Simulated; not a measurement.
## W2CF2 MXene monolayer: dipole of the cell against applied field, fitted and tested on a withheld row

System: W2CF2 MXene monolayer, 2 F, 2 W and 1 C in the cell. Cell as run: a = 3.290, b = 3.290, c = 22.564 Å, angles 90.0, 90.0, 120.0°, 5 atoms. From the study “W2CF2 MXene monolayer in a perpendicular field”.

Method: plane-wave DFT, PBE-D3(BJ), built-in PAW; response to a field along the normal, atoms held. There is no gap over 0.03 eV, with or without the field. The main runs have no spin polarisation; a magnetic state could lie lower and would change these results. The field series itself is without spin-orbit coupling.

Computed values, one withheld:

```csv
applied field (V/Å),dipole of the cell (e·Å)
-0.2,-0.0523
-0.1,-0.0261
0,0.0000
0.1,0.0261
0.2,?
0.35,0.0915
```

**Question.** Fit the rows given and predict the dipole of the cell at applied field = 0.2 V/Å.

**Law.** In a weak field the induced dipole is proportional to the field, so the points should lie on a straight line whose intercept is the permanent dipole. In symbols, p = c0 + c1 F, with dipole of the cell in e·Å.

**Fit.** Least squares on 5 rows: the means are 0.03 for F and 0.00784 for the value; the sums about the means are Sxx = 0.178 and Sxy = 0.046529. So c1 = Sxy/Sxx = 0.261399 and c0 = 0.00784 − c1 × 0.03 = -1.9663e-6.

```csv
applied field (V/Å),computed,fit,computed − fit
-0.2,-0.0523,-0.05228,-0.00002
-0.1,-0.0261,-0.02614,0.00004
0,0.0000,0.00000,0.00000
0.1,0.0261,0.02614,-0.00004
0.35,0.0915,0.09149,0.00001
```

The slope, 0.261 e Å²/V, is the response of the cell; times 14.40 eV Å it is a polarisability volume α of 3.76 Å³. Over the cell's area of 9.374 Å², 4πα/A = 5.05 Å, which in a slab model is d (1 − 1/ε).

**Prediction.** At applied field = 0.2 V/Å the law predicts 0.05228 e·Å. The computed value is 0.0523 e·Å, within one unit of its last digit of the prediction. The row lies between fitted rows, so this is an interpolation. The miss is of the size of the rounding of the printed values.

Wall times in the study that this comes from, which may hold more runs than are used here (PBE-D3(BJ), W2CF2, 5 atoms, k-mesh 18×18×1, cutoff 420 eV), all on 4 threads of Arm Neoverse V2, shared host:

| run | runs | wall time |
| --- | --- | --- |
| SCF, bands and DOS | 2 | 25 to 26 s each |
| SCF and bands | 4 | 11 to 12 s each |

[Logs are printed without paths, hosts, clocks, repeated set-up lines and the standing remarks that a program may print on its own settings, such as how far it seeks lower states.]

[Hosts, paths, dates, database ids (printed as entryN), source tags and the programs' standing remarks are cut or masked in the printed files.]

[Maps of the electrostatic potential energy from the program leave out the sawtooth potential of an applied field or a dipole correction, so their vacuum need not be flat; planar profiles and work functions include it.]
